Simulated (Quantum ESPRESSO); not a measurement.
# InP (F-43m): phonons by linear response

Wanted: phonon bands, density of states and zone-centre response of InP (F-43m).

Method: DFT LDA, scalar-relativistic, plane waves, PseudoDojo norm-conserving pseudopotentials, in Quantum ESPRESSO 7.5.

The database entry behind the starting cell differs from later determinations by our own check (0.1 to 0.3 % short, probably kX units), so it need not match the best structure at ambient conditions.

**1. The structure**

Symmetry: F-43m, No. 216, cubic system. Conventional cell: a = 5.861 Å, b = 5.861 Å, c = 5.861 Å, α = 90.00°, β = 90.00°, γ = 90.00°. Nearest to In lie 4 P at 2.54 Å. Nearest to P lie 4 In at 2.54 Å. Farther neighbours are not listed.

**2. A probe with smearing**

Before anything dear is run, a loose run with smearing shows whether this is a metal and how far the cell is from rest.

File probe.in:

```
&CONTROL
  calculation = 'scf'
  prefix      = 'x'
  outdir      = './tmp'
  pseudo_dir  = './pseudo'
  tprnfor     = .true.
  tstress     = .true.
  verbosity   = 'high'
/
&SYSTEM
  ibrav       = 0
  nat         = 2
  ntyp        = 2
  ecutwfc     = 77.0
  occupations = 'smearing'
  smearing    = 'gaussian'
  degauss     = 0.01
/
&ELECTRONS
  conv_thr         = 1.0d-07
  mixing_beta      = 0.7
  electron_maxstep = 100
/
ATOMIC_SPECIES
 In    114.8180  In.upf
 P      30.9738  P.upf
CELL_PARAMETERS angstrom
    -2.930500000    0.000000000    2.930500000
     0.000000000    2.930500000    2.930500000
    -2.930500000    2.930500000    0.000000000
ATOMIC_POSITIONS crystal
 In     0.000000000   0.000000000   0.000000000
 P      0.250000000   0.250000000   0.250000000
K_POINTS automatic
 6 6 6 1 1 1
```

On the command line:

```bash
$ OMP_NUM_THREADS=1 mpirun -n 4 pw.x -nk 4 -in probe.in > probe.out
```

The log of the run:

```text
[banners, grids, parts of the stress and lines that vanish by symmetry left out]
Program PWSCF v.7.5
     Message from routine setup:
     using ibrav=0 with symmetry is DISCOURAGED, use correct ibrav instead
[...]
kinetic-energy cutoff     =      77.0000  Ry
     charge density cutoff     =     308.0000  Ry
     scf convergence threshold =      1.0E-07
[...]
Exchange-correlation= SLA  PW   NOGX NOGC
                           (   1   4   0   0   0   0   0)
[...]
24 Sym. Ops. (no inversion) found
[...]
(     0          1          0      )
                  (     0          0          1      )
[...]
(  0.0000000  1.0000000  0.0000000 )
                  ( -0.0000000 -0.0000000  1.0000000 )
[...]
(     1          0         -1      )
                  (     0          0         -1      )
[...]
(  0.0000000  1.0000000  0.0000000 )
[...]
(    -1          0          1      )
                  (    -1          0          0      )
[...]
( -0.0000000 -0.0000000  1.0000000 )
                  (  0.0000000 -1.0000000 -0.0000000 )
[...]
number of k points=    28  Gaussian smearing, width (Ry)=  0.0100
[...]
End of self-consistent calculation
[...]
the Fermi energy is     7.5206 ev
!    total energy              =    -146.43857096 Ry
[...]
convergence has been achieved in   6 iterations
[...]
atom    1 type  1   force =     0.00000000   -0.00000000   -0.00000000
     atom    2 type  2   force =     0.00000000   -0.00000000    0.00000000
[...]
Total force =     0.000000     Total SCF correction =     0.000000
[...]
total   stress  (Ry/bohr**3)                   (kbar)     P=      -13.73
[...]
XML data file, charge density, pseudopotentials, collected wavefunctions

   JOB DONE.
```

Run time: 6.1 s. Hardware: 4 MPI ranks of Arm Neoverse V1, shared host; 24 s of CPU time.

This step gave:

```
volume per atom   : 25.17 Å³
pressure          : -1.373 GPa
gap on the k-mesh : 1.298 eV
```

A gap of 1.3 eV opens on this mesh, so the crystal is taken as an insulator; the start stands at -1.4 GPa.

**3. Relaxation**

The relaxation runs at a cutoff a fifth above that of the response, since stress converges more slowly with the basis than frequencies do. Forces and stress are brought to rest with tight thresholds.

File relax.in:

```
&CONTROL
  calculation   = 'vc-relax'
  prefix        = 'x'
  outdir        = './tmp'
  pseudo_dir    = './pseudo'
  tprnfor       = .true.
  tstress       = .true.
  forc_conv_thr = 2.0d-05
  etot_conv_thr = 1.0d-07
  nstep         = 40
/
&SYSTEM
  ibrav       = 0
  nat         = 2
  ntyp        = 2
  ecutwfc     = 92
  occupations = 'fixed'
  nbnd        = 11
/
&ELECTRONS
  conv_thr         = 1.0d-11
  mixing_beta      = 0.7
  electron_maxstep = 100
/
&IONS
/
&CELL
  press_conv_thr = 0.2
/
ATOMIC_SPECIES
 In    114.8180  In.upf
 P      30.9738  P.upf
CELL_PARAMETERS angstrom
    -2.930500000    0.000000000    2.930500000
     0.000000000    2.930500000    2.930500000
    -2.930500000    2.930500000    0.000000000
ATOMIC_POSITIONS crystal
 In     0.000000000   0.000000000   0.000000000
 P      0.250000000   0.250000000   0.250000000
K_POINTS automatic
 8 8 8 1 1 1
```

On the command line:

```bash
$ OMP_NUM_THREADS=1 mpirun -n 4 pw.x -nk 4 -in relax.in > relax.out
```

The log of the run:

```text
[banners, grids, parts of the stress and lines that vanish by symmetry left out]
[banner, memory and clock lines left out]
Program PWSCF v.7.5

[...]
kinetic-energy cutoff     =      92.0000  Ry
     charge density cutoff     =     368.0000  Ry
     scf convergence threshold =      1.0E-11
[...]
energy convergence thresh.=      1.0E-07
     force convergence thresh. =      2.0E-05
     press convergence thresh. =      2.0E-01
     Exchange-correlation= SLA  PW   NOGX NOGC
                           (   1   4   0   0   0   0   0)
[...]
24 Sym. Ops. (no inversion) found
[...]
number of k points=    60
[...]
End of self-consistent calculation
[...]
highest occupied, lowest unoccupied level (ev):     6.8285    7.9002
!    total energy              =    -146.43860102 Ry
[...]
convergence has been achieved in  11 iterations
[...]
atom    1 type  1   force =    -0.00000000   -0.00000000    0.00000000
     atom    2 type  2   force =     0.00000000    0.00000000    0.00000000
     Total force =     0.000000     Total SCF correction =     0.000000
[...]
total   stress  (Ry/bohr**3)                   (kbar)     P=      -13.32
[...]
number of bfgs steps    =   0
[...]
CELL_PARAMETERS (angstrom)
[...]
ATOMIC_POSITIONS (crystal)
In               0.0000000000       -0.0000000000       -0.0000000000
P                0.2500000000        0.2500000000        0.2500000000
[...]
New effective cutoffs (rho, wfc):  368.55   92.41
[...]
End of self-consistent calculation
[...]
highest occupied, lowest unoccupied level (ev):     6.9156    8.0161
!    total energy              =    -146.43877469 Ry
[...]
convergence has been achieved in   5 iterations
[...]
atom    1 type  1   force =    -0.00000000    0.00000000    0.00000000
     atom    2 type  2   force =     0.00000000   -0.00000000   -0.00000000
     Total force =     0.000000     Total SCF correction =     0.000000
[...]
total   stress  (Ry/bohr**3)                   (kbar)     P=       -8.84
[...]
number of bfgs steps    =   1
[...]
CELL_PARAMETERS (angstrom)
[...]
ATOMIC_POSITIONS (crystal)
In               0.0000000000        0.0000000000       -0.0000000000
P                0.2500000000        0.2500000000        0.2500000000
[...]
New effective cutoffs (rho, wfc):  371.07   93.05
[...]
End of self-consistent calculation
[...]
highest occupied, lowest unoccupied level (ev):     7.0478    8.1923
!    total energy              =    -146.43889989 Ry
[...]
convergence has been achieved in   8 iterations
[...]
atom    1 type  1   force =    -0.00000000    0.00000000   -0.00000000
     atom    2 type  2   force =     0.00000000    0.00000000    0.00000000
     Total force =     0.000000     Total SCF correction =     0.000000
[...]
total   stress  (Ry/bohr**3)                   (kbar)     P=       -1.82
[...]
number of bfgs steps    =   2
[...]
CELL_PARAMETERS (angstrom)
[...]
ATOMIC_POSITIONS (crystal)
[...]
New effective cutoffs (rho, wfc):  371.72   93.21
[...]
End of self-consistent calculation
[...]
highest occupied, lowest unoccupied level (ev):     7.0821    8.2380
!    total energy              =    -146.43890520 Ry
[...]
convergence has been achieved in   7 iterations
[...]
atom    1 type  1   force =     0.00000000    0.00000000   -0.00000000
     atom    2 type  2   force =    -0.00000000   -0.00000000    0.00000000
     Total force =     0.000000     Total SCF correction =     0.000000
[...]
total   stress  (Ry/bohr**3)                   (kbar)     P=        0.04
[...]
number of bfgs steps    =   3
[...]
small trust_radius: resetting bfgs history
[...]
CELL_PARAMETERS (angstrom)
[...]
ATOMIC_POSITIONS (crystal)
[...]
New effective cutoffs (rho, wfc):  371.72   93.21
[...]
End of self-consistent calculation
[...]
highest occupied, lowest unoccupied level (ev):     7.0818    8.2376
!    total energy              =    -146.43890520 Ry
[...]
convergence has been achieved in   3 iterations
[...]
atom    1 type  1   force =     0.00000000    0.00000000    0.00000000
     atom    2 type  2   force =     0.00000000    0.00000000   -0.00000000
     Total force =     0.000000     Total SCF correction =     0.000000
[...]
total   stress  (Ry/bohr**3)                   (kbar)     P=        0.03
[...]
bfgs converged in   5 scf cycles and   4 bfgs steps
[...]
End of BFGS Geometry Optimization
     Final enthalpy           =    -146.4389051998 Ry
     File ./tmp/x.bfgs deleted, as requested
[...]
CELL_PARAMETERS (angstrom)
[...]
ATOMIC_POSITIONS (crystal)
In               0.0000000000       -0.0000000000        0.0000000000
P                0.2500000000        0.2500000000        0.2500000000
[...]
Final scf calculation at the relaxed structure.
[...]
kinetic-energy cutoff     =      92.0000  Ry
     charge density cutoff     =     368.0000  Ry
     scf convergence threshold =      1.0E-13
[...]
press convergence thresh. =      2.0E-01
     Exchange-correlation= SLA  PW   NOGX NOGC
                           (   1   4   0   0   0   0   0)
[...]
24 Sym. Ops. (no inversion) found
[...]
number of k points=    60
[...]
c_bands:  1 eigenvalues not converged
     c_bands:  1 eigenvalues not converged
     c_bands:  1 eigenvalues not converged
     c_bands:  1 eigenvalues not converged
[...]
c_bands:  1 eigenvalues not converged
     c_bands:  1 eigenvalues not converged
[...]
End of self-consistent calculation
[...]
highest occupied, lowest unoccupied level (ev):     7.0818    8.2376
!    total energy              =    -146.43890365 Ry
[...]
convergence has been achieved in  13 iterations
[...]
atom    1 type  1   force =     0.00000000    0.00000000   -0.00000000
     atom    2 type  2   force =    -0.00000000    0.00000000   -0.00000000
     Total force =     0.000000     Total SCF correction =     0.000000
[...]
total   stress  (Ry/bohr**3)                   (kbar)     P=        0.03
[...]
XML data file, charge density, pseudopotentials, collected wavefunctions
```

Elapsed: 79 s, on 4 MPI ranks.

The steps of the relaxation:

| step | energy less that of the first step (eV) | largest force (eV/Å) | pressure (GPa) | volume (Å³) |
| --- | --- | --- | --- | --- |
| 1 | 0.0000 | 0.0000 | -1.33 | 50.33 |
| 2 | -0.0024 | 0.0000 | -0.88 | 49.99 |
| 3 | -0.0041 | 0.0000 | -0.18 | 49.48 |
| 4 | -0.0041 | 0.0000 | 0.00 | 49.35 |
| 5 | -0.0041 | 0.0000 | 0.00 | 49.35 |
| 6 | -0.0041 | 0.0000 | 0.00 | 49.35 |

| conventional cell, symmetrised | before | after | change |
| --- | --- | --- | --- |
| a (Å) | 5.861 | 5.823 | -0.7 % |
| b (Å) | 5.861 | 5.823 | -0.7 % |
| c (Å) | 5.861 | 5.823 | -0.7 % |
| volume (Å³/atom) | 25.17 | 24.68 | -1.9 % |

The relaxed structure:

```
In P
1.0
    -2.91138    0.00000    2.91138
     0.00000    2.91138    2.91138
    -2.91138    2.91138    0.00000
In P
1 1
Cartesian
  0.0000 0.0000 0.0000
  -1.4557 1.4557 1.4557
```

The last row of the table of steps is pw.x's closing run on a basis chosen anew for the final cell, so its energy can jump.

Read from the output:

```
volume per atom   : 24.68 Å³
pressure          : 0.003000 GPa
gap on the k-mesh : 1.156 eV
```

The volume changes by -1.9 % from the cell with which this run began.

**4. Self-consistent run for the response**

Perturbation theory inherits every error of the wavefunctions, so the threshold is set near the limit of the arithmetic. With a gap, occupations are fixed, which also allows the response to an electric field.

File scf.in:

```
&CONTROL
  calculation = 'scf'
  prefix      = 'x'
  outdir      = './tmp'
  pseudo_dir  = './pseudo'
  tprnfor     = .true.
  tstress     = .true.
/
&SYSTEM
  ibrav       = 0
  nat         = 2
  ntyp        = 2
  ecutwfc     = 77.0
  occupations = 'fixed'
  nbnd        = 11
/
&ELECTRONS
  conv_thr         = 1.0d-12
  mixing_beta      = 0.7
  electron_maxstep = 100
/
ATOMIC_SPECIES
 In    114.8180  In.upf
 P      30.9738  P.upf
CELL_PARAMETERS angstrom
    -2.911375987    0.000000000    2.911375987
     0.000000000    2.911375987    2.911375987
    -2.911375987    2.911375987    0.000000000
ATOMIC_POSITIONS crystal
 In     0.000000000   0.000000000   0.000000000
 P      0.250000000   0.250000000   0.250000000
K_POINTS automatic
 8 8 8 1 1 1
```

On the command line:

```bash
$ OMP_NUM_THREADS=1 mpirun -n 4 pw.x -nk 4 -in scf.in > scf.out
```

The log of the run:

```text
[banners, grids, parts of the stress and lines that vanish by symmetry left out]
[banner, memory and clock lines left out]
Program PWSCF v.7.5

[...]
kinetic-energy cutoff     =      77.0000  Ry
     charge density cutoff     =     308.0000  Ry
     scf convergence threshold =      1.0E-12
[...]
Exchange-correlation= SLA  PW   NOGX NOGC
                           (   1   4   0   0   0   0   0)
[...]
24 Sym. Ops. (no inversion) found
[...]
number of k points=    60
[...]
c_bands:  1 eigenvalues not converged
[...]
End of self-consistent calculation
[...]
highest occupied, lowest unoccupied level (ev):     7.0818    8.2376
!    total energy              =    -146.43887900 Ry
[...]
convergence has been achieved in  10 iterations
[...]
atom    1 type  1   force =    -0.00000000    0.00000000    0.00000000
     atom    2 type  2   force =     0.00000000    0.00000000   -0.00000000
     Total force =     0.000000     Total SCF correction =     0.000000
[...]
total   stress  (Ry/bohr**3)                   (kbar)     P=       -0.00
[...]
XML data file, charge density, pseudopotentials, collected wavefunctions
```

The job ended after 16 s (4 MPI ranks; 62 s of CPU time).

Read from the output:

```
pressure : 0 GPa
```

The cell stands at 0 GPa, close enough for phonons.

**5. Linear response on the mesh**

Linear response treats each wavevector in the unit cell, with no supercell; the 4×4×4 mesh fixes the range of the force constants to be had.

File ph.in:

```
phonons
&INPUTPH
  prefix = 'x'
  outdir = './tmp'
  fildyn = 'x.dyn'
  tr2_ph = 1.0d-18
  epsil  = .true.
  ldisp  = .true.
  nq1    = 4
  nq2    = 4
  nq3    = 4
/
```

On the command line:

```bash
$ OMP_NUM_THREADS=1 mpirun -n 4 ph.x -nk 4 -in ph.in > ph.out
```

The log of the run:

```text
[banners, grids, parts of the stress and lines that vanish by symmetry left out]
[banner, memory and clock lines left out]
Program PHONON v.7.5

[...]
Exchange-correlation= PW
                           (   1   4   0   0   0   0   0)
[...]
(   8 q-points):
[...]
kinetic-energy cut-off    =      77.0000  Ry
     charge density cut-off    =     308.0000  Ry
     convergence threshold     =      1.0E-18
[...]
Exchange-correlation= PW
                           (   1   4   0   0   0   0   0)
[...]
q = (   0.0000000   0.0000000   0.0000000 )
     25 Sym.Ops. (with q -> -q+G )
     G cutoff =  472.2971  (  30467 G-vectors)     FFT grid: ( 45, 45, 45)
     number of k points=    60
[...]
Mode symmetry, T_d (-43m)  point group:
[...]
Dielectric constant
[...]
End of electric fields calculation
          Dielectric constant in cartesian axis
          (      11.530803398      -0.000000000       0.000000000 )
          (      -0.000000000      11.530803398       0.000000000 )
          (       0.000000000       0.000000000      11.530803398 )
          Effective charges (d Force / dE) in cartesian axis without acoustic sum rule applied (asr)
           atom    1  In    Mean Z*:        2.46111
      Ex  (        2.46111        0.00000        0.00000 )
      Ey  (        0.00000        2.46111       -0.00000 )
      Ez  (        0.00000       -0.00000        2.46111 )
           atom    2  P     Mean Z*:       -2.46212
      Ex  (       -2.46212       -0.00000       -0.00000 )
      Ey  (        0.00000       -2.46212        0.00000 )
      Ez  (       -0.00000        0.00000       -2.46212 )
          Effective charges Sum: Mean:       -0.00101
[...]
Effective charges (d Force / dE) in cartesian axis with asr applied:
           atom    1  In    Mean Z*:        2.46162
[...]
atom    2  P     Mean Z*:       -2.46162
[...]
Representation #   1 modes #   1   2   3
[...]
End of self-consistent calculation
     Convergence has been achieved
     Representation #   2 modes #   4   5   6
[...]
End of self-consistent calculation
     Convergence has been achieved
[...]
Dielectric constant in cartesian axis
          (      11.530803398      -0.000000000       0.000000000 )
          (      -0.000000000      11.530803398       0.000000000 )
          (       0.000000000       0.000000000      11.530803398 )
          Effective charges (d Force / dE) in cartesian axis without acoustic sum rule applied (asr)
           atom    1  In    Mean Z*:        2.46111
[...]
freq (   3-   3) =        116.6  [cm-1]   --> A_1  L_1
     freq (   4-   5) =        307.9  [cm-1]   --> E    L_3
     freq (   6-   6) =        335.4  [cm-1]   --> A_1  L_1
[...]
Mode symmetry, C_3v (3m)   point group:
[...]
Representation #   1 mode #   1
[...]
Convergence has been achieved
     Representation #   2 mode #   2
[...]
Convergence has been achieved
     Representation #   3 modes #   3   4
[...]
Convergence has been achieved
     Representation #   4 modes #   5   6
[...]
Convergence has been achieved
[...]
q = (    0.353553391  -0.353553391   0.353553391 )
[...]
freq (    1) =       1.582593 [THz] =      52.789613 [cm-1]
     freq (    2) =       1.582593 [THz] =      52.789613 [cm-1]
     freq (    3) =       4.929540 [THz] =     164.431749 [cm-1]
     freq (    4) =       9.327918 [THz] =     311.145840 [cm-1]
     freq (    5) =       9.327918 [THz] =     311.145840 [cm-1]
     freq (    6) =       9.944442 [THz] =     331.710894 [cm-1]
[...]
Mode symmetry, C_3v (3m)   point group:
     freq (   1-   2) =         52.8  [cm-1]   --> E    L_3
     freq (   3-   3) =        164.4  [cm-1]   --> A_1  L_1
     freq (   4-   5) =        311.1  [cm-1]   --> E    L_3
     freq (   6-   6) =        331.7  [cm-1]   --> A_1  L_1
[...]
Mode symmetry, C_2v (mm2)  point group:
[...]
Convergence has been achieved
[...]
Convergence has been achieved
[...]
Convergence has been achieved
[...]
Convergence has been achieved
[...]
Convergence has been achieved
[...]
Convergence has been achieved
[...]
q = (    0.000000000   0.353553391   0.000000000 )
[...]
freq (    1) =       1.781640 [THz] =      59.429123 [cm-1]
     freq (    2) =       1.781640 [THz] =      59.429123 [cm-1]
     freq (    3) =       3.612440 [THz] =     120.498033 [cm-1]
     freq (    4) =       9.372413 [THz] =     312.630044 [cm-1]
     freq (    5) =       9.372413 [THz] =     312.630044 [cm-1]
     freq (    6) =      10.028290 [THz] =     334.507749 [cm-1]
[...]
Mode symmetry, C_2v (mm2)  point group:
     freq (   1-   1) =         59.4  [cm-1]   --> B_1  D_3  S_3
     freq (   2-   2) =         59.4  [cm-1]   --> B_2  D_4  S_4
     freq (   3-   3) =        120.5  [cm-1]   --> A_1  D_1  S_1
     freq (   4-   4) =        312.6  [cm-1]   --> B_1  D_3  S_3
     freq (   5-   5) =        312.6  [cm-1]   --> B_2  D_4  S_4
     freq (   6-   6) =        334.5  [cm-1]   --> A_1  D_1  S_1
[...]
Mode symmetry, C_s (m)     point group:
[...]
Convergence has been achieved
[...]
Convergence has been achieved
[...]
Convergence has been achieved
[...]
End of self-consistent calculation
     Convergence has been achieved
     Representation #   5 mode #   5
[...]
End of self-consistent calculation
     Convergence has been achieved
     Representation #   6 mode #   6
[...]
iter #   1   av.it.:  10.0
      thresh= 1.000E-02 alpha_mix =  0.700 |ddv_scf|^2 =  2.554E-05
```

Elapsed: 3.3 h, on 4 MPI ranks.

The run was cut off at its time limit.

**6. Ground state, volume × 0.97**

Bonds stiffen under compression, so frequencies follow the volume; the atoms are not relaxed anew.

Edit scf.in of step 4 so:

```diff
@@ -25,5 +25,5 @@
 CELL_PARAMETERS angstrom
-    -2.911375987    0.000000000    2.911375987
-     0.000000000    2.911375987    2.911375987
-    -2.911375987    2.911375987    0.000000000
+    -2.881966138    0.000000000    2.881966138
+     0.000000000    2.881966138    2.881966138
+    -2.881966138    2.881966138    0.000000000
 ATOMIC_POSITIONS crystal
```

On the command line:

```bash
$ OMP_NUM_THREADS=1 mpirun -n 4 pw.x -nk 4 -in scf.in > scf.out
```

The log of the run:

```text
[banners, grids, parts of the stress and lines that vanish by symmetry left out]
[banner, memory and clock lines left out]
Program PWSCF v.7.5

[...]
kinetic-energy cutoff     =      77.0000  Ry
     charge density cutoff     =     308.0000  Ry
     scf convergence threshold =      1.0E-12
[...]
Exchange-correlation= SLA  PW   NOGX NOGC
                           (   1   4   0   0   0   0   0)
[...]
24 Sym. Ops. (no inversion) found
[...]
number of k points=    60
[...]
c_bands:  1 eigenvalues not converged
[...]
End of self-consistent calculation
[...]
highest occupied, lowest unoccupied level (ev):     7.4859    8.7765
!    total energy              =    -146.43810607 Ry
[...]
convergence has been achieved in  10 iterations
[...]
atom    1 type  1   force =    -0.00000000    0.00000000   -0.00000000
     atom    2 type  2   force =     0.00000000    0.00000000   -0.00000000
     Total force =     0.000000     Total SCF correction =     0.000000
[...]
total   stress  (Ry/bohr**3)                   (kbar)     P=       23.26
[...]
XML data file, charge density, pseudopotentials, collected wavefunctions
```

Run time: 17 s. Hardware: 4 MPI ranks.

Read from the output:

```
volume per atom   : 23.94 Å³
pressure          : 2.326 GPa
gap on the k-mesh : 1.291 eV
```

(Continued in part 2 of 3.)

[Host names and launcher messages were left out of these logs when they were recorded.]

[Logs are printed without paths, hosts, clocks, repeated set-up lines and the standing remarks that a program may print on its own settings, such as how far it seeks lower states.]

[Hosts, paths, dates, database ids (printed as entryN), source tags and the programs' standing remarks are cut or masked in the printed files.]
